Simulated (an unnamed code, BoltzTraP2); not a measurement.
# Si2SnGe (invented, CuAu-ordered zincblende type): band edges, effective masses and transport, part 2 of 3

How do electrons and holes move in Si2SnGe (invented, CuAu-ordered zincblende type)? Find the band edges, their curvature and the transport coefficients against doping.

unnamed code; DFT LDA, scalar-relativistic, plane waves, PAW.

So far, gap on the ground-state mesh (eV): step 2 (a first look on a coarse mesh) 0.189; step 3 (relaxing cell and atoms, k-mesh 6×6×4) 0.125. The relaxed cell has a = 4.044, c = 5.741 Å (conventional setting).

## Step 4: Relaxing the structure

Band edges move by tens of meV for each per cent of volume, so cell and ions are relaxed before anything is read from the bands.

input.yaml reads:

```yaml
crystal:
  lattice:
    - [4.0443872559, 0.0, 0.0]
    - [0.0, 4.0443872559, 0.0]
    - [0.0, 0.0, 5.7406838331]
  atoms:
    - { symbol: Ge, position: [0.0, 0.0, 0.0] }
    - { symbol: Sn, position: [0.5, 0.5, 0.5] }
    - { symbol: Si, position: [0.0, 0.5, 0.2311114001] }
    - { symbol: Si, position: [0.5, 0.0, 0.7688885999] }
kpoints:
  mp_grid: { grid: [10, 10, 6] }
hamiltonian:
  xc: lda
scf:
  occupations: { method: gaussian, width: 0.01 }
output:
  forces: true
  stress: true
  eigenvalues: true
  write_density: true
  write_potential: true
  elf: true
  volumetric_format: npy
relax:
  adjacent_minimum: "off"
  f_tol: 0.005
  max_steps: 80
  cell: { stress_tol: 0.05 }
```

Started as:

```
$ dft run input.yaml --threads 2 --pin off --max-ram 5120MiB --backend cpu --events-out ev --progress --plain --runs-dir out
```

Numbers of over 12 decimals in the logs are rounded to 6 here.

Output:

```text
[...]
Crystal: 4 atoms, lattice volume = 93.901 Å³
Basis set: ecut = 420 eV, 1875 PW (Γ)
Bands: 22, of which v1, the nominal top of the filled ones, is band 18 counted from 1 (17 counted from 0)
Symmetry: 8 space group operations
[...]
k-points: 84 of 600 (time reversal used)
[...]
SCF iter   1: F=—  HF=-11312.094582 eV  |F-HF|=—  |Δ(HF+E_count)|=         —  Δρ=5.57e-3  dr2=1.79e-2  ethr=1.77e-3  ⟨swp⟩=7.0  Hψ=10087  notcnv=0
[...]
SCF iter   7: F=-11312.087376 eV  HF=-11312.087376 eV  |F-HF|=4.13e-8  |Δ(HF+E_count)|=   2.12e-8  Δρ=7.63e-6  dr2=4.81e-8  ethr=2.78e-10  ⟨swp⟩=10.1  Hψ=14465  notcnv=0
SCF 1 converged in 7 iterations: F = -11312.087376 eV  dr2 = 4.81e-8
[...]
relax step   1: F+E_penalty+E_count = -11312.08737589 eV  Δ(F+E_penalty+E_count) = +0.000e0 eV  max|allowed force component| = 1.113e-2 eV/Å  Δτ_max = 0.0000 Å  P = -0.011 GPa  Ω = 93.901 Å³  (7 SCF iters, dr2 threshold 1.00e-7 eV, accepted)
Crystal: 4 atoms, lattice volume = 93.875 Å³
[...]
SCF iter   4: F=-11312.087420 eV  HF=-11312.087420 eV  |F-HF|=1.15e-9  |Δ(HF+E_count)|=   1.58e-8  Δρ=2.08e-6  dr2=4.38e-9  ethr=2.90e-11  ⟨swp⟩=8.2  Hψ=12836  notcnv=0
SCF 2 converged in 4 iterations: F = -11312.087420 eV  dr2 = 4.38e-9
relax step   2: F+E_penalty+E_count = -11312.08741971 eV  Δ(F+E_penalty+E_count) = -4.382e-5 eV  max|allowed force component| = 6.811e-3 eV/Å  Δτ_max = 0.0013 Å  P = +0.012 GPa  Ω = 93.875 Å³  energy of the carried Pulay correction = +5.702e-6 eV  (4 SCF iters, dr2 threshold 1.04e-8 eV, accepted)
Crystal: 4 atoms, lattice volume = 93.889 Å³
[...]
SCF iter   4: F=-11312.087425 eV  HF=-11312.087425 eV  |F-HF|=1.67e-10  |Δ(HF+E_count)|=   1.73e-9  Δρ=6.55e-7  dr2=5.93e-10  ethr=6.31e-12  ⟨swp⟩=7.0  Hψ=10359  notcnv=0
SCF 3 converged in 4 iterations: F = -11312.087425 eV  dr2 = 5.93e-10
relax step   3: F+E_penalty+E_count = -11312.08742457 eV  Δ(F+E_penalty+E_count) = -4.866e-6 eV  max|allowed force component| = 2.198e-4 eV/Å  Δτ_max = 0.0005 Å  P = +0.000 GPa  Ω = 93.889 Å³  energy of the carried Pulay correction = +2.679e-6 eV  (4 SCF iters, dr2 threshold 2.90e-9 eV, accepted)
[...]
SCF iter   1: F=—  HF=-11312.087425 eV  |F-HF|=—  |Δ(HF+E_count)|=         —  Δρ=3.90e-6  dr2=1.52e-8  ethr=6.48e-7  ⟨swp⟩=3.0  Hψ=14394  notcnv=0
eigensolver tolerance schedule: the retry pair's looser diagonalisation over-reported the residual by 15311.49 of it (diagonalisation noise at an unbounded share of the residual, at the tolerance the schedule requests for it); recorded, not acted on — ethr = c·dr2/N_el stays at c = 1.0e-1
SCF iter   2: F=—  HF=-11312.087427 eV  |F-HF|=—  |Δ(HF+E_count)|=   1.75e-6  Δρ=2.30e-6  dr2=4.84e-9  ethr=4.23e-11  ⟨swp⟩=3.8  Hψ=4989  notcnv=0
[...]
SCF iter   5: F=-11312.087427 eV  HF=-11312.087427 eV  |F-HF|=1.82e-12  |Δ(HF+E_count)|=  1.86e-10  Δρ=6.46e-8  dr2=5.95e-12  ethr=1.00e-12  ⟨swp⟩=5.1  Hψ=9871  notcnv=0
SCF 4 converged in 5 iterations: F = -11312.087427 eV  dr2 = 5.95e-12
relax step   4: F+E_penalty+E_count = -11312.08742654 eV  Δ(F+E_penalty+E_count) = -1.968e-6 eV  max|allowed force component| = 2.127e-4 eV/Å  Δτ_max = 0.0000 Å  P = +0.000 GPa  Ω = 93.889 Å³  stress off target by 4.75e-4 GPa  SCF on the basis re-selected at this cell (its energy is not comparable with the rows above)  (5 SCF iters)
[...]
SCF converged after 5 iterations
Free energy (F): -11312.087427 eV
[...]
Internal energy: -11312.087427 eV  (E = F + TS)
E sigma→0 (E₀):  -11312.087427 eV
Fermi energy:    7.650357 eV
[...]
--- Forces (eV/Å), atoms counted from 1 ---
  atom   1  Ge    -0.00000000     0.00000000     0.00000000
  atom   2  Sn    -0.00000000     0.00000000     0.00000000
  atom   3  Si     0.00000000     0.00000000     0.00021265
  atom   4  Si     0.00000000     0.00000000    -0.00021265
  max |Σ_I F_I| component: 1.53e-16 eV/Å
--- Stress (GPa, compression-positive) ---
       -0.000118       0.000000      -0.000000
        0.000000      -0.000118       0.000000
       -0.000000       0.000000       0.000475
  P = ⅓ Tr σ = 0.0001 GPa (0.001 kbar)
--- Band table (eV; the first three rows and the last of 84) ---
  k-point 0: bands = [... 14 lower, 4.5179, 7.4502, 7.5883, 7.5883, 7.7491, 8.1298, 9.0022, 9.8741]
  k-point 1: bands = [... 14 lower, 4.6197, 6.3524, 7.1490, 7.1490, 7.9502, 8.3740, 9.6810, 9.8727]
  k-point 2: bands = [... 14 lower, 4.9000, 4.9096, 6.4220, 6.4220, 8.0374, 8.6461, 9.6287, 10.7579]
  k-point 83: bands = [... 14 lower, 3.6763, 3.6763, 3.7471, 3.7979, 11.3221, 11.6131, 11.6131, 11.7330]
--- Relaxed structure (3 steps of the walk, 3 accepted, 1 SCFs on fresh bases) ---
[...]
cell:  # Å, volume = 93.8888 Å³
    - [4.041990, 0.0, 0.0]
    - [0.0, 4.041990, 0.0]
    - [0.0, 0.0, 5.746764]
  atoms:
    - { symbol: Ge, position: [0, 0.0, 0.0] }
    - { symbol: Sn, position: [0.5, 0.5, 0.5] }
    - { symbol: Si, position: [0, 0.5, 0.231248] }
    - { symbol: Si, position: [0.5, 0.0, 0.768752] }
```

The job ended after 41 s (2 threads of Intel Xeon Platinum 8175M at 2.50GHz (Skylake/Cascade Lake), shared host; peak memory 0.5 GiB).

The steps of the relaxation:

```tsv
step	energy less that of the first step (eV)	largest force component (eV/Å)	pressure (GPa)	volume (Å³)
1	0.0000	0.0111	-0.01	93.90
2	0.0000	0.0068	0.01	93.88
3	0.0000	0.0002	0.00	93.89
4*	-0.0001	0.0002	0.00	93.89
```

Relaxation steps marked * repeat the geometry before them on a plane-wave basis chosen anew for their cell, so energy and pressure can jump there.

Forces are held to the 8 operations that the run works with; a distortion that breaks them can't arise in this run.

```tsv
conventional cell, symmetrised	before	after	change
a (Å)	4.044	4.042	-0.1 %
b (Å)	4.044	4.042	-0.1 %
c (Å)	5.741	5.747	+0.1 %
volume (Å³/atom)	23.48	23.47	-0.0 %
```

This step gave:

- free energy: -11312.0874 eV
- pressure: 7.94e-5 GPa
- energy per atom: -2828.0219 eV
- volume per atom: 23.47 Å³
- gap on the ground-state mesh: 0.1241 eV
- direct gap on the ground-state mesh: 0.1607 eV

Electrostatic potential energy in the ac plane at fractional y = 0.000, with atoms of Ge and Si within 0.2 Å of it. With pseudopotentials it is smooth inside the atoms' cores, unlike the true potential.

Ten even steps from '0' (-45 eV) to '9' (11 eV), each cell a mean:
```
12478888888632
33578765678743
66887410158876
88986100027898
99985100027899
99987300148999
99998754678999
99999888889999
99999999999999
99999999999999
99999999999999
99999999999999
99999999999999
99999999999999
99999999999999
77899999999987
44689999999854
22479999998632
12468999998531
```
Columns run along a (4.0 Å; values clipped at the 3rd and 97th percentile), rows up along c (5.7 Å). Atoms in or near the plane, at fractional coordinates: Ge at (0.00, 0.00), Si at (0.50, 0.77).

Valence density in the ac plane at fractional y = 0.000, with atoms of Ge and Si within 0.2 Å of it. It is the smooth field of the valence electrons, not physical close to the nuclei.

Ten steps, logarithmic in the rise over the least value, from '_' (0 e/Å³) to '@' (44 e/Å³), each cell a mean:
```
%%**--........__......::==##
++--::..................::==
..............__............
__..........______........__
________....______....______
________....____....________
__________..........________
____________....____________
____________________________
____________________________
____________________________
____________________________
____________________________
____________________________
____________________________
....____________________....
--::..________________....::
##**::..______________..==**
@@%%--..____________..::++%%
```
Columns run along a (4.0 Å), rows up along c (5.7 Å). Atoms in or near the plane, at fractional coordinates: Ge at (0.00, 0.00), Si at (0.50, 0.77).

ELF in the ac plane at fractional y = 0.000, with atoms of Ge and Si within 0.2 Å of it. It is the smooth field of the valence electrons, not physical close to the nuclei.

Ten even steps from '_' (0.01) to '@' (0.90), each cell a mean:
```
____--++%%%%####%%%%##++::__
..::++##@@@@##**%%@@@@##==::
====##@@@@%%++--**@@@@%%**==
==++##@@@@**======##@@%%##++
--==**##**==--==--==####++==
..::==++++==------==++++--::
____::--++**********==--..__
____..::==**####**++--::____
______..--==++++++==::..____
________..::----::::..______
____________......__________
____________________________
..__________________________
--::....______________..::::
====--::____________..::--==
======--::________..::--====
::--==----..____..::--------
__..--====--::::--======::__
..__::==****++==++**++==..__
```
Columns run along a (4.0 Å), rows up along c (5.7 Å). Atoms in or near the plane, at fractional coordinates: Ge at (0.00, 0.00), Si at (0.50, 0.77).

## Step 5: Tighter thresholds

The runs that follow take small differences, which need a base closer to rest than an ordinary relaxation gives.

input.yaml reads:

```yaml
crystal:
  lattice:
    - [4.0419903999, 0.0, 0.0]
    - [0.0, 4.0419903999, 0.0]
    - [0.0, 0.0, 5.746764062]
  atoms:
    - { symbol: Ge, position: [0.0, 0.0, 0.0] }
    - { symbol: Sn, position: [0.5, 0.5, 0.5] }
    - { symbol: Si, position: [0.0, 0.5, 0.2312482827] }
    - { symbol: Si, position: [0.5, 0.0, 0.7687517173] }
kpoints:
  mp_grid: { grid: [10, 10, 6] }
hamiltonian:
  xc: lda
scf:
  occupations: { method: gaussian, width: 0.01 }
output:
  forces: true
  stress: true
  eigenvalues: true
relax:
  adjacent_minimum: "off"
  f_tol: 0.001
  max_steps: 60
  cell: { stress_tol: 0.01 }
```

Output:

```text
[...]
Crystal: 4 atoms, lattice volume = 93.889 Å³
Basis set: ecut = 420 eV, 1875 PW (Γ)
Bands: 22, of which v1, the nominal top of the filled ones, is band 18 counted from 1 (17 counted from 0)
Symmetry: 8 space group operations
[...]
k-points: 84 of 600 (time reversal used)
[...]
--- Relaxed structure (1 steps of the walk, 1 accepted, 1 SCFs on fresh bases) ---
[...]
cell:  # Å, volume = 93.8888 Å³
    - [4.0419903999, 0.0, 0.0]
    - [0.0, 4.0419903999, 0.0]
    - [0.0, 0.0, 5.746764062]
  atoms:
    - { symbol: Ge, position: [0.0, 0.0, 0.0] }
    - { symbol: Sn, position: [0.5, 0.5, 0.500000] }
    - { symbol: Si, position: [0.0, 0.5, 0.231248] }
    - { symbol: Si, position: [0.5, 0.0, 0.7687517173] }
[key lines of the parts left out:]
SCF converged after 7 iterations
Free energy (F): -11312.087427 eV
Fermi energy:    7.650356 eV
P = ⅓ Tr σ = 0.0001 GPa (0.001 kbar)
```

It took 19 s on 2 threads; peak memory 0.49 GiB; 37 s of CPU time.

Little changed from the start: no atom moved by 0.005 Å and no cell edge by 0.1 %.

This step gave:

```yaml
pressure: 7.76e-5 GPa
```

## Step 6: Band mesh and path

A mesh of 14×14×10 points at fixed density shows where the extrema lie and feeds the interpolation.

input.yaml, the sections that differ from step 5:

```yaml
kpoints:
  mp_grid: { grid: [10, 10, 6] }
  band_path:
    path:
      - [[0.0, 0.0, 0.0], [0.0, 0.5, 0.0], [0.5, 0.5, 0.0], [0.0, 0.0, 0.0], [0.0, 0.0, 0.5], [0.0, 0.5, 0.5], [0.5, 0.5, 0.5], [0.0, 0.0, 0.5]]
      - [[0.0, 0.5, 0.0], [0.0, 0.5, 0.5]]
      - [[0.5, 0.5, 0.0], [0.5, 0.5, 0.5]]
    npoints: 8
scf:
  occupations: { method: gaussian, width: 0.01 }
  n_extra_bands: 10
output:
  eigenvalues: true
  boltztrap: { nscf_kmesh: [14, 14, 10] }
checkpoint:
  read: start.run
  write: ck
  compress: false
  write_wavefunctions: false
  write_every: 100000
# crystal, hamiltonian: as in step 5
# relax: removed
```

Output:

```text
[...]
Crystal: 4 atoms, lattice volume = 93.889 Å³
Basis set: ecut = 420 eV, 1875 PW (Γ)
Bands: 28, of which v1, the nominal top of the filled ones, is band 18 counted from 1 (17 counted from 0)
Symmetry: 8 space group operations
[...]
k-points: 84 of 600 (time reversal used)
[...]
Stability of the state it starts from, as read at its close in the unpolarized treatment: not read negative (Ritz values of 1 − χ₀K, real part plus size of imaginary part, from 1.1 to 1.5, by its mixing steps under the symmetry group of the SCF that read it)
[...]
SCF iter   3: F=-11312.087427 eV  HF=-11312.087427 eV  |F-HF|=2.86e-9  |Δ(HF+E_count)|=   2.38e-9  Δρ=1.84e-6  dr2=3.84e-9  ethr=2.71e-11  ⟨swp⟩=1.0  Hψ=5040  notcnv=0
SCF 1 converged in 3 iterations: F = -11312.087427 eV  dr2 = 3.84e-9
[...]
NSCF: frozen V_eff on 75 k-points
[...]
SCF converged after 3 iterations
Free energy (F): -11312.087427 eV
[...]
Internal energy: -11312.087427 eV  (E = F + TS)
E sigma→0 (E₀):  -11312.087427 eV
Fermi energy:    7.650349 eV
[...]
--- Band table (eV; the first three rows and the last of 84) ---
  k-point 0: bands = [... 14 lower, 4.5179, 7.4502, 7.5883, 7.5883, 7.7490, 8.1298, 9.0022, 9.8741, ... 6 higher]
  k-point 1: bands = [... 14 lower, 4.6197, 6.3524, 7.1490, 7.1490, 7.9502, 8.3740, 9.6810, 9.8727, ... 6 higher]
  k-point 2: bands = [... 14 lower, 4.9000, 4.9095, 6.4220, 6.4220, 8.0374, 8.6461, 9.6287, 10.7579, ... 6 higher]
  k-point 83: bands = [... 14 lower, 3.6763, 3.6763, 3.7471, 3.7978, 11.3221, 11.6131, 11.6131, 11.7330, ... 6 higher]
```

Wall time 27 s (2 threads); peak memory 0.57 GiB; 53 s of CPU time.

The electronic bands at the labelled points (eV, zero at the Fermi level of the run; v1 is the highest filled band, c1 the lowest empty one):

```tsv
point	v4	v3	v2	v1	c1	c2	c3	c4
Γ	-3.13	-0.20	-0.06	-0.06	0.10	0.48	1.35	2.22
halfway	-3.14	-2.73	-1.81	-0.40	0.71	2.16	2.76	2.92
X	-3.96	-3.79	-1.98	-1.13	1.35	2.43	4.16	4.29
halfway	-3.57	-3.48	-3.17	-2.64	1.48	1.68	2.17	2.44
M	-3.24	-3.08	-3.08	-2.88	0.31	0.53	0.53	0.63
halfway	-4.03	-3.70	-2.09	-2.02	0.78	2.50	3.81	3.87
Γ	-3.13	-0.20	-0.06	-0.06	0.10	0.48	1.35	2.22
halfway	-2.91	-2.01	-0.87	-0.87	0.32	0.94	1.92	2.75
Z	-2.50	-2.50	-1.65	-1.65	0.63	0.72	2.50	2.95
halfway	-2.27	-2.24	-2.06	-1.34	1.18	2.08	2.95	2.98
R	-1.92	-1.48	-1.45	-0.97	0.06	0.84	2.93	3.19
halfway	-3.94	-3.37	-2.37	-2.33	2.10	2.49	2.85	2.96
A	-3.97	-3.97	-3.90	-3.85	3.67	3.96	3.96	4.08
halfway	-3.92	-3.76	-1.71	-1.40	1.73	1.96	4.14	4.17
Z	-2.50	-2.50	-1.65	-1.65	0.63	0.72	2.50	2.95
jump to X	-3.96	-3.79	-1.98	-1.13	1.35	2.43	4.16	4.29
halfway	-2.76	-2.75	-1.95	-1.05	1.02	1.99	3.14	3.40
R	-1.92	-1.48	-1.45	-0.97	0.06	0.84	2.93	3.19
jump to M	-3.24	-3.08	-3.08	-2.88	0.31	0.53	0.53	0.63
halfway	-3.58	-3.58	-3.58	-3.47	1.58	1.63	1.69	1.69
A	-3.97	-3.97	-3.90	-3.85	3.67	3.96	3.96	4.08
```

On this path the gap is indirect, 0.12 eV, with the valence top at Γ and the conduction bottom at R. The least direct gap is 0.16 eV.

## Step 7: Curvature at the band edges

The curvature is taken from levels at small steps around each extremum, in 13 directions and at two step lengths.

input.yaml, the sections that differ from step 6:

```yaml
kpoints:
  mp_grid: { grid: [10, 10, 6] }
output:
  eigenvalues: true
  eigenstates:
    kpoints:
      - [0.0, -0.5, -0.5]
      - [0.005146422, -0.5, -0.5]
      - [0.0, -0.494853578, -0.5]
      - [0.0, -0.5, -0.492682993]
      - [0.00363907, -0.49636093, -0.5]
      - [0.00363907, -0.50363907, -0.5]
      - [0.00363907, -0.5, -0.494826095]
      - [0.00363907, -0.5, -0.505173905]
      [... 204 more points cut here ...]
# crystal, hamiltonian, scf, checkpoint: as in step 6
```

Output:

```text
[...]
Crystal: 4 atoms, lattice volume = 93.889 Å³
Basis set: ecut = 420 eV, 1875 PW (Γ)
Bands: 28, of which v1, the nominal top of the filled ones, is band 18 counted from 1 (17 counted from 0)
Symmetry: 8 space group operations
[...]
k-points: 84 of 600 (time reversal used)
[...]
SCF iter   3: F=-11312.087427 eV  HF=-11312.087427 eV  |F-HF|=2.86e-9  |Δ(HF+E_count)|=   2.38e-9  Δρ=1.84e-6  dr2=3.84e-9  ethr=2.71e-11  ⟨swp⟩=1.0  Hψ=5040  notcnv=0
SCF 1 converged in 3 iterations: F = -11312.087427 eV  dr2 = 3.84e-9
[...]
SCF converged after 3 iterations
Free energy (F): -11312.087427 eV
[...]
Internal energy: -11312.087427 eV  (E = F + TS)
E sigma→0 (E₀):  -11312.087427 eV
Fermi energy:    7.650349 eV
[...]
--- Band table (eV; the first three rows and the last of 84) ---
  k-point 0: bands = [... 14 lower, 4.5179, 7.4502, 7.5883, 7.5883, 7.7490, 8.1298, 9.0022, 9.8741, ... 6 higher]
  k-point 1: bands = [... 14 lower, 4.6197, 6.3524, 7.1490, 7.1490, 7.9502, 8.3740, 9.6810, 9.8727, ... 6 higher]
  k-point 2: bands = [... 14 lower, 4.9000, 4.9095, 6.4220, 6.4220, 8.0374, 8.6461, 9.6287, 10.7579, ... 6 higher]
  k-point 83: bands = [... 14 lower, 3.6763, 3.6763, 3.7471, 3.7978, 11.3221, 11.6131, 11.6131, 11.7330, ... 6 higher]
```

Run time: 26 s. Hardware: 2 threads; peak memory 0.57 GiB.

This step gave:

| Quantity | Value |
| --- | --- |
| gap | 0.1241 eV |
| least direct gap at the extrema | 0.1607 eV |

Principal masses from central differences at 0.008 and 0.03 1/Å; none where several bands meet, where no mass tensor could be fitted or where the gap at the point is too small for a parabola. Band extrema:

```tsv
band	point	k1	k2	k3	valleys in the zone	degeneracy	E - E_VBM (eV)	direct gap there (eV)	m1 (m_e)	m2 (m_e)	m3 (m_e)	DOS mass of one valley (m_e)	conductivity mass (m_e)	non-parabolicity (1/eV)
conduction	R	0	-0.5	-0.5	2	1	0.1241	1.036	0.0927	0.128	0.218	0.137	0.129	0.91
conduction	Γ	0	0	0	1	1	0.1607	0.1607	0.0465	0.0465	0.0557	0.0493	0.0492	7.3
conduction	M	-0.5	-0.5	0	1	1	0.3682	3.186	0.18	0.407	0.407	0.31	0.287	-
valence	Γ	0	0	0	1	2	0	0.1607	-	-	-	-	-	-
```

Cartesian directions of the cell. Directional masses, by row:

```tsv
band	point	branch from the edge	offset from the edge (eV)	m along 100 (m_e)	m along 010 (m_e)	m along 001 (m_e)	m along 110 (m_e)	m along 101 (m_e)	m along 011 (m_e)	m along 111 (m_e)
conduction	R	1	0	0.0927	0.218	0.128	0.13	0.108	0.162	0.13
conduction	Γ	1	0	0.0466	0.0466	0.0555	0.0463	0.0507	0.0507	0.0491
conduction	M	1	0	0.406	0.406	0.18	0.407	0.25	0.25	0.287
valence	Γ	1	0	1.92	1.92	0.225	0.224	0.403	0.403	0.224
valence	Γ	2	0	0.0309	0.0309	0.225	0.035	0.0555	0.0555	0.0496
```

Band alignment, in eV, zero at the valence-band maximum:

```tsv
	energy (eV)
conduction R	0.12
conduction Γ	0.16
conduction M	0.37
valence Γ	0.00
valence Γ	0.00
```

The refined gap is 0.124 eV, within a few meV of the value on the ground-state mesh.

(Continued in part 3 of 3.)

[Launcher and loader lines and one remark on files are left out of these logs.]

[Logs are printed without paths, hosts, clocks, repeated set-up lines and the standing remarks that a program may print on its own settings, such as how far it seeks lower states.]

[Hosts, paths, dates, database ids (printed as entryN), source tags and the programs' standing remarks are cut or masked in the printed files.]
